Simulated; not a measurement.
## BaPbS3 (model cell, started as cubic perovskite with Pb in the octahedra), mode at Γ of 72.3i cm⁻¹, pattern of space group no. 108: energy from the parent against largest atomic shift, fitted and tested on a withheld row

System: BaPbS3 (model cell, started as cubic perovskite with Pb in the octahedra), mode at Γ of 72.3i cm⁻¹, pattern of space group no. 108, 2 Ba, 2 Pb and 6 S in the cell. Cell as run: a = 7.679, b = 7.679, c = 7.679 Å, angles 126.2, 126.2, 79.6°, 10 atoms. From the study “What BaPbS3 in I4/mcm, a phase reached by a soft mode distorts into”.

Method: DFT PBEsol, scalar-relativistic, plane waves, PAW; PAW set soft_1. Settings shared by all rows: cutoff 420 eV, 8×8×8 k-mesh, Methfessel-Paxton occupations, smearing width 0.2 eV. Each path keeps the symmetry of its pattern, so a lower phase may lie along a pattern not tried. Spin-orbit coupling is left out, which can matter for the heavy elements here. The starting cell was built on a prototype and not taken from a measurement, so the phase need not exist.

Results; the value marked ? is withheld:

```csv
largest atomic shift (Å),energy from the parent (meV/atom)
0,0.00
0.04,-0.29
0.08,?
0.14,-2.16
0.22,-0.10
0.32,19.35
```

**Question.** Choose a law, fit it, and give the withheld energy from the parent (largest atomic shift = 0.08 Å).

**Law.** Measured from the parent, where it is zero, the energy is expanded in even powers of the amplitude, as for a mode whose two signs are alike. In symbols, E = c2 u² + c4 u⁴ + c6 u⁶, with energy from the parent in meV/atom.

**Fit.** Least squares on 4 rows gives c2 = -186.322, c4 = 3934.29 and c6 = -2630.68.

```csv
largest atomic shift (Å),computed,fit,computed − fit
0.04,-0.29,-0.288,-0.002
0.14,-2.16,-2.160,0.000
0.22,-0.10,-0.100,0.000
0.32,19.35,19.350,0.000
```

The quadratic term is negative, so the parent is unstable along this mode; the fit's minimum lies at u = 0.156 Å, 2.24 meV/atom down.

**Prediction.** At largest atomic shift = 0.08 Å the law predicts -1.032 meV/atom. The computed value is -1.04 meV/atom, 0.008 below the prediction. The row lies between fitted rows, so this is an interpolation.

Wall times in the study that this comes from, which may hold more runs than are used here (PBEsol, BaPbS3, cutoff 420 eV), all on 4 threads of Arm Neoverse V2, shared host:

| run | atoms | charge | k-mesh | q-mesh | runs | wall time |
| --- | --- | --- | --- | --- | --- | --- |
| SCF | 5 | 0 | 4×4×4 | – | 1 | 0.94 s |
| cell relaxation | 5 | 0 | 8×8×8 | – | 2 | 7 to 8.6 s each |
| DFPT phonons | 5 | 0 | 8×8×8 | – | 1 | 51 s |
| DFPT phonons | 5 | 0 | 8×8×8 | 2×2×2 | 1 | 3.7 min |
| SCF | 10 | 0 | 8×8×8 | – | 33 | 7.3 to 48 s each |
| cell relaxation | 10 | 0 | 8×8×8 | – | 5 | 37 s to 3.7 min each |
| DFPT phonons | 10 | 0 | 8×8×8 | – | 2 | 22 to 25 min each |
| cell relaxation | 10 | +1 | 8×8×8 | – | 1 | 89 s |
| cell relaxation | 10 | 0 | 6×6×6 | – | 2 | 18 to 31 s each |
| DFPT phonons | 10 | 0 | 6×6×6 | – | 2 | 4.9 to 5.6 min each |
| SCF | 10 | 0 | 8×6×6 | – | 9 | 13 to 14 s each |
| cell relaxation | 10 | 0 | 8×6×6 | – | 1 | 3.2 min |

[Logs are printed without paths, hosts, clocks, repeated set-up lines and the standing remarks that a program may print on its own settings, such as how far it seeks lower states.]

[Hosts, paths, dates, database ids (printed as entryN), source tags and the programs' standing remarks are cut or masked in the printed files.]
